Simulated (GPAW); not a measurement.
Planning a run of GPAW 26.7.0 on Sr2CaS3 (ordered alloy, started on the rocksalt lattice) (P-3m1). The input:

The structure was built from a prototype and need not be the compound's stable phase.

```python
import json
import numpy as np
from gpaw.mpi import world
from gpaw.response.g0w0 import G0W0

gw = G0W0('full.gpw',
    filename='gw',
    kpts=[0, 2, 3],
    bands=(22, 26),
    ecut=50,
    nbands=127,
    integrate_gamma='WS',
    ppa=True)
gw.calculate()
res = {mode: {k: v for k, v in r.items() if k != 'sigma_eskwn'}
       for mode, r in gw.all_results.items()}

if world.rank == 0:
    with open('result.json', 'w') as f:
        json.dump(res, f, default=lambda x: x.tolist())
```

```sh
mpirun -n 4 gpaw python run.py
```

The stored states that it reads are on a 3×3×2 mesh. Symmetry: P-3m1, No. 164, trigonal system. The conventional cell has a = 4.211 Å, b = 4.211 Å, c = 10.314 Å, α = 90.00°, β = 90.00°, γ = 120.00°. Nearest to Sr lie 6 S at 3.01 Å. S has 6 Sr at 3.01 Å nearest. Nearest to S lie 3 Ca at 2.91 Å and 3 Sr at 3.01 Å. Nearest to Ca lie 6 S at 2.91 Å. Farther neighbours and most contacts between anions are not listed.

Q: How long will it take on 4 MPI ranks of Arm Neoverse V2, shared host, and how much memory?

It took 45 s; on shared hardware allow 22 s to 89 s. Peak host memory was 1.5 GiB.

The screening grows as filled bands × empty bands × pairs of k points, times the square of the screening basis for the matrix.

[Paths, hosts, dates, memory and timing lines, banners, echoed tables and standing remarks are left out of the program output.]

[Logs are printed without paths, hosts, clocks, repeated set-up lines and the standing remarks that a program may print on its own settings, such as how far it seeks lower states.]

[Runs of the session that timed out or met a known fault of the program may be left out.]

[Hosts, paths, dates, database ids (printed as entryN), source tags and the programs' standing remarks are cut or masked in the printed files.]
